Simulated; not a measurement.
# HfB2 (P6/mmm): electron–phonon coupling and resistivity

The plan: relax HfB2 (P6/mmm), check its phonons, and, if the lattice is stable, compute its Eliashberg function and ρ(T).

Program: an electronic-structure code. Level of theory: DFT PBE, scalar-relativistic, plane waves, PAW; PAW set soft_1. Results are calculated unless marked as measured.

### 1. Set-up

The structure is hexagonal, space group P6/mmm (No. 191). The conventional cell has a = 3.140 Å, b = 3.140 Å, c = 3.480 Å, α = 90.00°, β = 90.00°, γ = 120.00°. Hf has 12 B at 2.51 Å nearest. B has 3 B at 1.81 Å and 6 Hf at 2.51 Å nearest. Farther neighbours are not listed.

Structure file:

```cif
data_structure
_symmetry_space_group_name_H-M 'P6/mmm'
_symmetry_Int_Tables_number 191
_cell_length_a 3.1400
_cell_length_b 3.1400
_cell_length_c 3.4800
_cell_angle_alpha 90.000
_cell_angle_beta 90.000
_cell_angle_gamma 120.000
_cell_volume 29.71
loop_
_atom_site_label
_atom_site_type_symbol
_atom_site_symmetry_multiplicity
_atom_site_Wyckoff_symbol
_atom_site_fract_x
_atom_site_fract_y
_atom_site_fract_z
_atom_site_occupancy
Hf1 Hf 1 a 0.00000 0.00000 0.00000 1
B1 B 2 d 0.33333 0.66667 0.50000 1
```

### 2. Relaxing cell and atoms

Lattice constant and positions set the bands and the force constants, so the cell is relaxed first.

Contents of input.yaml:

```yaml
crystal:
  lattice:
    - [3.14, 0.0, 0.0]
    - [-1.57, 2.7193197679, 0.0]
    - [0.0, 0.0, 3.48]
  atoms:
    - { symbol: Hf, position: [0.0, 0.0, 0.0] }
    - { symbol: B, position: [0.3333333333, 0.6666666667, 0.5] }
    - { symbol: B, position: [0.6666666667, 0.3333333333, 0.5] }
kpoints:
  mp_grid: { grid: [12, 12, 8] }
hamiltonian:
  xc: pbe
  pseudopotentials: { kind: paw, paw: { folder: soft_1 } }
scf:
  occupations: { method: gaussian, width: 0.1 }
output:
  forces: true
  stress: true
  eigenvalues: true
relax:
  adjacent_minimum: "off"
  f_tol: 0.005
  max_steps: 80
  cell: { stress_tol: 0.05 }
```

Command:

```bash
dft run input.yaml --threads 4 --pin off --max-ram 12288MiB --backend cpu --events-out ev --progress --plain --runs-dir out
```

Numbers of over 12 decimals in the logs are rounded to 6 here.

Log:

```text
Engine: dft, aarch64-unknown-linux-gnu
Pseudopotentials: kind: paw
Pseudopotential: Hf, paw, valence charge 26, recommended cutoff 420 eV (normal), soft_1/Hf.paw
Pseudopotential: B, paw, valence charge 3, recommended cutoff 420 eV (normal), soft_1/B.paw
Functional definition: PBE
  parameter kappa = 0.804
  parameter beta = 0.066725
  exchange = pbe_x(kappa = kappa, mu = beta*pi^2/3)
  correlation = pbe_c(beta = beta)
Crystal: 3 atoms, lattice volume = 29.715 Å³
Basis set: ecut = 420 eV, 563 PW (Γ), exchange–correlation on 48×48×48 points (8 copies of the dense FFT grid, shifted against one another)
Bands: 20, of which v1, the nominal top of the filled ones, is band 16 counted from 1 (15 counted from 0)
Symmetry: 24 space group operations
Space group: P6/mmm (ITA 191), of the structure as read, at distance tolerance 3.1e-5 Å
k-points: 95 of 1152
Non-local potential: Hf, projectors of the file, l = 0: 3, l = 1: 2, l = 2: 2, l = 3: 3
Non-local potential: B, projectors of the file, l = 0: 2, l = 1: 2, l = 2: 1
PAW form: soft (Blöchl's): semilocal exchange-correlation on the pseudo side does not see the compensation charge
PAW one-centre angular grid: Hf, 590 points (default); XC on 64 Gauss nodes
PAW one-centre angular grid: B, 110 points (default); XC on 64 Gauss nodes
Initial density: superposition of atomic densities (chi_scale 0.1, normalization cell, long waves kept (reshape's long-wave potential 0.00 eV rms))
Initial wavefunctions: pseudopotential atomic-orbital guess
Functional: x = pbe(κ = 0.804, μ = 0.219515), c = pbe(β = 0.066725)
SCF iter   1: F=—  HF=-16037.753435 eV  |F-HF|=—  |Δ(HF+E_count)|=         —  Δρ=6.71e-2  dr2=2.16e0  ethr=3.10e-3  ⟨swp⟩=4.5  Hψ=7563  notcnv=0
preconditioner: auto → none  [insulator: Δε(μ)=0.290 eV  Ē_g=16.654 eV  σ=0.100 eV  W_gap=0.65  n_scr=8 (ndim 8)  ℏωp=37.3 eV  f_vac=0.000  D(μ)=0.24/eV (n_scr^D=0)  ε∞_Penn≈6.0]
SCF iter   2: F=—  HF=-16037.171275 eV  |F-HF|=—  |Δ(HF+E_count)|=   5.82e-1  Δρ=2.66e-2  dr2=3.12e-1  ethr=3.10e-3  ⟨swp⟩=3.0  Hψ=4608  notcnv=0  defer=2
SCF iter   3: F=—  HF=-16037.063929 eV  |F-HF|=—  |Δ(HF+E_count)|=   1.07e-1  Δρ=1.13e-2  dr2=1.75e-2  ethr=9.76e-4  ⟨swp⟩=2.2  Hψ=4139  notcnv=0  defer=1
SCF iter   4: F=—  HF=-16037.064225 eV  |F-HF|=—  |Δ(HF+E_count)|=   2.97e-4  Δρ=3.78e-3  dr2=1.61e-3  ethr=5.45e-5  ⟨swp⟩=2.3  Hψ=3964  notcnv=0  defer=1
SCF iter   5: F=—  HF=-16037.064682 eV  |F-HF|=—  |Δ(HF+E_count)|=   4.57e-4  Δρ=4.72e-4  dr2=3.47e-5  ethr=5.03e-6  ⟨swp⟩=2.4  Hψ=3092  notcnv=0  defer=1
SCF iter   6: F=—  HF=-16037.064676 eV  |F-HF|=—  |Δ(HF+E_count)|=   5.65e-6  Δρ=1.11e-4  dr2=1.48e-6  ethr=1.08e-7  ⟨swp⟩=2.0  Hψ=3431  notcnv=0  defer=1
SCF iter   7: F=—  HF=-16037.064684 eV  |F-HF|=—  |Δ(HF+E_count)|=   7.55e-6  Δρ=2.83e-5  dr2=2.62e-7  ethr=3.13e-10  ⟨swp⟩=6.9  Hψ=10201  notcnv=0
SCF iter   8: F=-16037.064684 eV  HF=-16037.064684 eV  |F-HF|=6.35e-9  |Δ(HF+E_count)|=   9.11e-8  Δρ=5.58e-6  dr2=8.20e-9  ethr=3.13e-10  ⟨swp⟩=4.5  Hψ=6759  notcnv=0
SCF 1 converged in 8 iterations: F = -16037.064684 eV  dr2 = 8.20e-9
  greatest PAW one-centre occupation: 0.998 electrons in one spin orbital (limit 2), on the Hf atom at site 0 (counted from 0), in its partial waves of l = 0
relax step   1: F+E_penalty+E_count = -16037.06468368 eV  Δ(F+E_penalty+E_count) = +0.000e0 eV  max|allowed force component| = 1.049e-16 eV/Å  Δτ_max = 0.0000 Å  P = +1.320 GPa  Ω = 29.715 Å³  (8 SCF iters, dr2 threshold 1.00e-7 eV, accepted)
Crystal: 3 atoms, lattice volume = 29.938 Å³
Initial density: handed on by an earlier stage of this run
Initial wavefunctions: those handed on with the density
iter 1 solved again at ethr=9.43e-7 eV; its pass at ethr=3.10e-3 eV (dr2=3.02e-4 eV) is discarded
SCF iter   1: F=—  HF=-16037.065037 eV  |F-HF|=—  |Δ(HF+E_count)|=         —  Δρ=7.96e-4  dr2=3.16e-4  ethr=9.43e-7  ⟨swp⟩=2.0  Hψ=10496  notcnv=0
preconditioner: auto → none  [insulator: Δε(μ)=0.167 eV  Ē_g=17.454 eV  σ=0.100 eV  W_gap=0.55  n_scr=8 (ndim 8)  ℏωp=37.2 eV  f_vac=0.000  D(μ)=0.14/eV (n_scr^D=0)  ε∞_Penn≈5.5]
SCF iter   2: F=—  HF=-16037.064964 eV  |F-HF|=—  |Δ(HF+E_count)|=   7.24e-5  Δρ=3.30e-4  dr2=5.53e-5  ethr=9.43e-7  ⟨swp⟩=2.0  Hψ=3238  notcnv=0
SCF iter   3: F=—  HF=-16037.064952 eV  |F-HF|=—  |Δ(HF+E_count)|=   1.28e-5  Δρ=1.35e-4  dr2=2.30e-6  ethr=1.73e-7  ⟨swp⟩=2.0  Hψ=3058  notcnv=0
SCF iter   4: F=-16037.064952 eV  HF=-16037.064952 eV  |F-HF|=3.07e-7  |Δ(HF+E_count)|=   1.50e-7  Δρ=4.17e-5  dr2=2.71e-7  ethr=9.37e-10  ⟨swp⟩=6.1  Hψ=9597  notcnv=0
SCF 2 converged in 4 iterations: F = -16037.064952 eV  dr2 = 2.71e-7
relax step   2: F+E_penalty+E_count = -16037.06495158 eV  Δ(F+E_penalty+E_count) = -2.679e-4 eV  max|allowed force component| = 1.234e-17 eV/Å  Δτ_max = 0.0000 Å  P = -0.489 GPa  Ω = 29.938 Å³  energy of the carried Pulay correction = -1.822e-4 eV  (4 SCF iters, dr2 threshold 3.00e-7 eV, accepted)
Crystal: 3 atoms, lattice volume = 29.884 Å³
iter 1 solved again at ethr=5.95e-8 eV; its pass at ethr=3.10e-3 eV (dr2=1.90e-5 eV) is discarded
SCF iter   1: F=—  HF=-16037.065213 eV  |F-HF|=—  |Δ(HF+E_count)|=         —  Δρ=3.02e-4  dr2=2.40e-5  ethr=5.95e-8  ⟨swp⟩=2.5  Hψ=10444  notcnv=0
preconditioner: auto → none  [insulator: Δε(μ)=0.161 eV  Ē_g=17.447 eV  σ=0.100 eV  W_gap=0.54  n_scr=8 (ndim 8)  ℏωp=37.2 eV  f_vac=0.000  D(μ)=0.14/eV (n_scr^D=0)  ε∞_Penn≈5.5]
SCF iter   2: F=—  HF=-16037.065214 eV  |F-HF|=—  |Δ(HF+E_count)|=   4.36e-7  Δρ=1.26e-4  dr2=3.15e-6  ethr=5.95e-8  ⟨swp⟩=2.0  Hψ=3315  notcnv=0
SCF iter   3: F=—  HF=-16037.065213 eV  |F-HF|=—  |Δ(HF+E_count)|=   7.23e-7  Δρ=5.98e-5  dr2=7.46e-7  ethr=9.84e-9  ⟨swp⟩=2.0  Hψ=3141  notcnv=0
SCF iter   4: F=-16037.065213 eV  HF=-16037.065213 eV  |F-HF|=1.98e-9  |Δ(HF+E_count)|=   2.48e-7  Δρ=1.95e-5  dr2=2.99e-8  ethr=9.37e-10  ⟨swp⟩=5.7  Hψ=9262  notcnv=0
SCF 3 converged in 4 iterations: F = -16037.065213 eV  dr2 = 2.99e-8
relax step   3: F+E_penalty+E_count = -16037.06521255 eV  Δ(F+E_penalty+E_count) = -2.610e-4 eV  max|allowed force component| = 2.405e-16 eV/Å  Δτ_max = 0.0000 Å  P = -0.105 GPa  Ω = 29.884 Å³  energy of the carried Pulay correction = -1.430e-4 eV  (4 SCF iters, dr2 threshold 3.00e-7 eV, accepted)
[...]
relax step   4: F+E_penalty+E_count = -16037.06523898 eV  Δ(F+E_penalty+E_count) = -2.643e-5 eV  max|allowed force component| = 4.934e-17 eV/Å  Δτ_max = 0.0000 Å  P = +0.001 GPa  Ω = 29.873 Å³  energy of the carried Pulay correction = -1.321e-4 eV  (3 SCF iters, dr2 threshold 9.62e-8 eV, accepted)
Initial wavefunctions: pseudopotential atomic-orbital guess (no wavefunctions were taken with the density)
iter 1 solved again at ethr=4.72e-9 eV; its pass at ethr=3.10e-3 eV (dr2=1.51e-6 eV) is discarded
SCF iter   1: F=—  HF=-16037.065352 eV  |F-HF|=—  |Δ(HF+E_count)|=         —  Δρ=1.65e-4  dr2=2.45e-7  ethr=4.72e-9  ⟨swp⟩=4.0  Hψ=14624  notcnv=0
SCF iter   2: F=—  HF=-16037.065373 eV  |F-HF|=—  |Δ(HF+E_count)|=   2.10e-5  Δρ=8.29e-5  dr2=8.33e-8  ethr=7.66e-10  ⟨swp⟩=2.0  Hψ=3420  notcnv=0
SCF iter   3: F=—  HF=-16037.065376 eV  |F-HF|=—  |Δ(HF+E_count)|=   3.05e-6  Δρ=3.93e-5  dr2=1.91e-8  ethr=2.60e-10  ⟨swp⟩=2.0  Hψ=3320  notcnv=0
SCF iter   4: F=—  HF=-16037.065377 eV  |F-HF|=—  |Δ(HF+E_count)|=   8.80e-7  Δρ=4.17e-6  dr2=2.59e-10  ethr=5.96e-11  ⟨swp⟩=2.0  Hψ=3039  notcnv=0
SCF iter   5: F=-16037.065377 eV  HF=-16037.065377 eV  |F-HF|=3.07e-10  |Δ(HF+E_count)|=   9.60e-9  Δρ=7.88e-7  dr2=1.81e-11  ethr=1.00e-12  ⟨swp⟩=6.6  Hψ=10034  notcnv=0
SCF 5 converged in 5 iterations: F = -16037.065377 eV  dr2 = 1.81e-11
relax step   5: F+E_penalty+E_count = -16037.06537731 eV  Δ(F+E_penalty+E_count) = -1.383e-4 eV  max|allowed force component| = 3.701e-17 eV/Å  Δτ_max = 0.0000 Å  P = +0.007 GPa  Ω = 29.873 Å³  stress off target by 7.81e-3 GPa  SCF on the basis re-selected at this cell (its energy is not comparable with the rows above)  (5 SCF iters)
basis re-selected at this cell: Δ(F+E_penalty+E_count) = -1.383e-4 eV, ΔP = +0.006 GPa vs the last step (what re-selecting the basis moved, of the pressure what is left beyond the Pulay correction that the steps carried, after the strain that the cell walked since its last selection, with what the two solves' SCF thresholds leave and, on support functions, any second-order correction that the steps lacked; it is no m [...]
SCF converged after 5 iterations
Free energy (F): -16037.065377 eV
Harris-Foulkes:  -16037.065377 eV  (|F-HF|=3.07e-10)
Internal energy: -16037.064681 eV  (E = F + TS)
E sigma→0 (E₀):  -16037.065029 eV
Entropy (-TS):   -0.000696 eV (-0.232 meV/atom)
Fermi energy:    19.038526 eV
--- Per-component energies (eV) ---
  E_band       = 82.317239
  E_kinetic    = 510.617752
  E_local      = -6530.548490  (includes V_loc(G=0)·N_el)
  E_nonlocal   = 75.129793
  E_hartree    = 3214.149377
  E_xc         = -334.390982
  E_vxc        = -335.224684  (∫ρ·V_xc dr)
  E_paw        = -7854.460479  (= ΣΔE_a)
  E_vpaw       = -65.956003  (= ΣTr[D̂ρ^β])
  E_aug_tail   = 0.000111  (compensation charges beyond the density's cutoff)
  E_ewald      = -5117.561764
  E_smearing   = -0.000696  (= −TS)
  E_closure    = 0.000000  (closes the sum)
  Σ components = -16037.065377   (vs F -16037.065377, Δ=0.00e0)
--- Forces (eV/Å), atoms counted from 1 ---
  atom   1  Hf     0.00000000    -0.00000000     0.00000000
  atom   2  B      0.00000000     0.00000000     0.00000000
  atom   3  B      0.00000000     0.00000000     0.00000000
  max |Σ_I F_I| component: 5.55e-17 eV/Å
--- Stress (GPa, compression-positive) ---
        0.007815       0.000000       0.000000
       -0.000000       0.007815       0.000000
        0.000000       0.000000       0.006446
  P = ⅓ Tr σ = 0.0074 GPa (0.074 kbar)
--- Band table (eV; the first three rows and the last of 95) ---
  k-point 0: bands = [... 12 lower, 16.0718, 16.1902, 16.1902, 16.3244, 23.0580, 23.0580, 23.6705, 23.6705]
  k-point 1: bands = [... 12 lower, 14.5855, 16.3492, 16.3492, 17.7278, 21.7424, 21.7424, 23.1631, 23.1631]
  k-point 2: bands = [... 12 lower, 12.9501, 16.8081, 16.8081, 19.2141, 20.4649, 20.4649, 21.9914, 21.9914]
  k-point 94: bands = [... 12 lower, 10.0003, 13.5806, 15.9145, 15.9145, 23.4703, 24.4632, 25.9254, 25.9254]
--- Relaxed structure (4 steps of the walk, 4 accepted, 1 SCFs on fresh bases) ---
  F+E_penalty+E_count = -16037.06537731 eV   max|allowed force component| = 3.701e-17 eV/Å   (the final SCF, on the basis selected at the relaxed cell)
  cell:  # Å, volume = 29.8730 Å³
    - [3.143980, 0.0, 0.0]
    - [-1.571990, 2.722767, 0.0]
    - [0.0, 0.0, 3.489709]
  atoms:
    - { symbol: Hf, position: [0, 0, 0.0] }
    - { symbol: B, position: [0.333333, 0.666667, 0.500000] }
    - { symbol: B, position: [0.666667, 0.333333, 0.500000] }
```

Run time: 4.6 s. Hardware: 4 threads of Arm Neoverse V1, shared host; peak memory 0.37 GiB.

Relaxation path:

```tsv
step	energy less that of the first step (eV)	largest force component (eV/Å)	pressure (GPa)	volume (Å³)
1	0.0000	0.0000	1.32	29.71
2	-0.0003	0.0000	-0.49	29.94
3	-0.0005	0.0000	-0.11	29.88
4	-0.0006	0.0000	0.00	29.87
5*	-0.0007	0.0000	0.01	29.87
```

Relaxation steps marked * repeat the geometry before them on a plane-wave basis chosen anew for their cell, so energy and pressure can jump there.

Forces are held to the 24 operations that the run works with; a distortion that breaks them can't arise in this run.

```tsv
conventional cell, symmetrised	before	after	change
a (Å)	3.140	3.144	+0.1 %
b (Å)	3.140	3.144	+0.1 %
c (Å)	3.480	3.490	+0.3 %
volume (Å³/atom)	9.90	9.96	+0.5 %
```

The relaxed structure:

```xyz
3
Lattice="3.1440 0.0000 0.0000 -1.5720 2.7228 0.0000 0.0000 0.0000 3.4897" Properties=species:S:1:pos:R:3 pbc="T T T"
Hf    0.0000    0.0000    0.0000
B     0.0000    1.8152    1.7449
B     1.5720    0.9076    1.7449
```

This step gave:

```
pressure          : 0.007359 GPa
volume per atom   : 9.958 Å³/atom
metallic on mesh  : yes
gap on the k-mesh : 0 eV
```

The largest force is now zero by symmetry and the largest stress component 0.0078 GPa.

### 3. Tight relaxation

No force is left; the cell is relaxed once more with another smearing and tight thresholds.

Contents of input.yaml:

```yaml
crystal:
  lattice:
    - [3.1439804405, 0.0, 0.0]
    - [-1.5719902202, 2.7227669305, 0.0]
    - [0.0, 0.0, 3.48970932]
  atoms:
    - { symbol: Hf, position: [0.0, 0.0, 0.0] }
    - { symbol: B, position: [0.3333333333, 0.6666666667, 0.5] }
    - { symbol: B, position: [0.6666666667, 0.3333333333, 0.5] }
kpoints:
  mp_grid: { grid: [12, 12, 8] }
hamiltonian:
  xc: pbe
  pseudopotentials: { kind: paw, paw: { folder: soft_1 } }
scf:
  occupations: { method: methfessel_paxton, width: 0.2 }
output:
  forces: true
  stress: true
  eigenvalues: true
  write_density: true
  write_potential: true
  elf: true
  volumetric_format: npy
relax:
  adjacent_minimum: "off"
  f_tol: 0.001
  max_steps: 60
  cell: { stress_tol: 0.01 }
```

Log:

```text
[the first part of the log is left out]
  E_vxc        = -335.223625  (∫ρ·V_xc dr)
  E_paw        = -7854.459784  (= ΣΔE_a)
  E_vpaw       = -65.954321  (= ΣTr[D̂ρ^β])
  E_aug_tail   = 0.000111  (compensation charges beyond the density's cutoff)
  E_ewald      = -5117.491821
  E_smearing   = 0.000560  (= −TS)
  E_closure    = -0.000000  (closes the sum)
  Σ components = -16037.064834   (vs F -16037.064834, Δ=0.00e0)
[...]
--- Stress (GPa, compression-positive) ---
       -0.001753       0.000000      -0.000000
        0.000000      -0.001753      -0.000000
       -0.000000      -0.000000      -0.000619
  P = ⅓ Tr σ = -0.0014 GPa (-0.014 kbar)
--- Band table (eV; the first three rows and the last of 95) ---
[...]
--- Relaxed structure (3 steps of the walk, 3 accepted, 1 SCFs on fresh bases) ---
[...]
cell:  # Å, volume = 29.8739 Å³
    - [3.143912, -2.886699176680563e-11, 0]
    - [-1.571956, 2.722708, 0]
    - [0, 0, 3.489959]
  atoms:
    - { symbol: Hf, position: [0, 0, 0] }
    - { symbol: B, position: [0.333333, 0.666667, 0.500000] }
    - { symbol: B, position: [0.666667, 0.333333, 0.500000] }
```

Wall time 3.9 s (4 threads); peak memory 0.37 GiB; 14 s of CPU time.

Little changed from the start: no atom moved by 0.005 Å and no cell edge by 0.1 %.

Numbers from this step:

```
pressure : -0.001375 GPa
```

Electrostatic potential energy in the ab plane at fractional z = 0.500, with atoms of B within 0.2 Å of it. With pseudopotentials it is smooth inside the atoms' cores, unlike the true potential.

Values in eV, 16 rows by 16 columns:
```
 19  19  19  18  17  14  11   8   8  11  14  17  18  19  19  19
 19  19  18  16  13   5  -4  -8  -4   5  13  16  18  19  19  19
 19  18  16  12  -1 -15 -21 -21 -15  -1  12  16  18  19  19  19
 18  17  13  -1 -18 -24 -24 -24 -18  -1  13  17  18  18  18  18
 16  14   5 -15 -24 -22 -22 -24 -15   5  14  16  17  16  16  17
 14  11  -4 -21 -24 -22 -24 -21  -4  11  14  14  13  12  13  14
 13   8  -8 -21 -24 -24 -21  -8   8  13  11   5  -1  -1   5  11
 12   8  -4 -15 -18 -15  -4   8  12   8  -4 -15 -18 -15  -4   8
 13  11   5  -1  -1   5  11  13   8  -8 -21 -24 -24 -21  -8   8
 14  14  13  12  13  14  14  11  -4 -21 -24 -22 -24 -21  -4  11
 16  17  16  16  17  16  14   5 -15 -24 -22 -22 -24 -15   5  14
 18  18  18  18  18  17  13  -1 -18 -24 -24 -24 -18  -1  13  17
 19  19  19  19  18  16  12  -1 -15 -21 -21 -15  -1  12  16  18
 19  19  19  19  18  16  13   5  -4  -8  -4   5  13  16  18  19
 19  19  19  19  18  17  14  11   8   8  11  14  17  18  19  19
 19  19  19  19  18  16  14  13  12  13  14  16  18  19  19  19
```
Columns run along a (3.1 Å; values clipped at the 3rd and 97th percentile), rows up along b (3.1 Å). Atoms in or near the plane, at fractional coordinates: B at (0.33, 0.67), B at (0.67, 0.33).

ELF in the ab plane at fractional z = 0.500, with atoms of B within 0.2 Å of it. It is the smooth field of the valence electrons, not physical close to the nuclei.

Ten even steps from '0' (0.00) to '9' (0.86):
```
2235689999865322
2346777777764322
4566543345665433
6675200025766545
7874000047876666
9973000379987678
9973003799975579
9974247999742479
9975579997300379
9876789973000379
7666678740000478
6545667520002576
4334566543345665
2223467777777643
2223568999986532
1224679999976422
```
Columns run along a (3.1 Å), rows up along b (3.1 Å). Atoms in or near the plane, at fractional coordinates: B at (0.33, 0.67), B at (0.67, 0.33).

Valence density in the ab plane at fractional z = 0.500, with atoms of B within 0.2 Å of it. It is the smooth field of the valence electrons, not physical close to the nuclei.

Values in e/Å³, 16 rows by 16 columns:
```
0.17 0.19 0.23 0.29 0.40 0.52 0.66 0.75 0.75 0.66 0.52 0.40 0.29 0.23 0.19 0.17
0.20 0.23 0.28 0.37 0.50 0.63 0.75 0.79 0.75 0.63 0.50 0.37 0.28 0.23 0.20 0.19
0.25 0.29 0.37 0.48 0.61 0.71 0.75 0.75 0.71 0.61 0.48 0.37 0.29 0.25 0.23 0.23
0.33 0.40 0.50 0.61 0.68 0.62 0.55 0.62 0.68 0.61 0.50 0.40 0.33 0.29 0.28 0.29
0.44 0.52 0.63 0.71 0.62 0.39 0.39 0.62 0.71 0.63 0.52 0.44 0.40 0.37 0.37 0.40
0.58 0.66 0.75 0.75 0.55 0.39 0.55 0.75 0.75 0.66 0.58 0.52 0.50 0.48 0.50 0.52
0.69 0.75 0.79 0.75 0.62 0.62 0.75 0.80 0.75 0.69 0.66 0.63 0.61 0.61 0.63 0.66
0.74 0.75 0.75 0.71 0.68 0.71 0.75 0.75 0.74 0.75 0.75 0.71 0.68 0.71 0.75 0.75
0.69 0.66 0.63 0.61 0.61 0.63 0.66 0.69 0.75 0.80 0.75 0.62 0.62 0.75 0.79 0.75
0.58 0.52 0.50 0.48 0.50 0.52 0.58 0.66 0.75 0.75 0.55 0.39 0.55 0.75 0.75 0.66
0.44 0.40 0.37 0.37 0.40 0.44 0.52 0.63 0.71 0.62 0.39 0.39 0.62 0.71 0.63 0.52
0.33 0.29 0.28 0.29 0.33 0.40 0.50 0.61 0.68 0.62 0.55 0.62 0.68 0.61 0.50 0.40
0.25 0.23 0.23 0.25 0.29 0.37 0.48 0.61 0.71 0.75 0.75 0.71 0.61 0.48 0.37 0.29
0.20 0.19 0.20 0.23 0.28 0.37 0.50 0.63 0.75 0.79 0.75 0.63 0.50 0.37 0.28 0.23
0.17 0.17 0.19 0.23 0.29 0.40 0.52 0.66 0.75 0.75 0.66 0.52 0.40 0.29 0.23 0.19
0.16 0.17 0.20 0.25 0.33 0.44 0.58 0.69 0.74 0.69 0.58 0.44 0.33 0.25 0.20 0.17
```
Columns run along a (3.1 Å), rows up along b (3.1 Å). Atoms in or near the plane, at fractional coordinates: B at (0.33, 0.67), B at (0.67, 0.33).

The largest force is now zero by symmetry and the largest stress component 0.0018 GPa, small enough for phonons.

[end of part 1 of 4]

[Logs are printed without paths, hosts, clocks, repeated set-up lines and the standing remarks that a program may print on its own settings, such as how far it seeks lower states.]

[Hosts, paths, dates, database ids (printed as entryN), source tags and the programs' standing remarks are cut or masked in the printed files.]
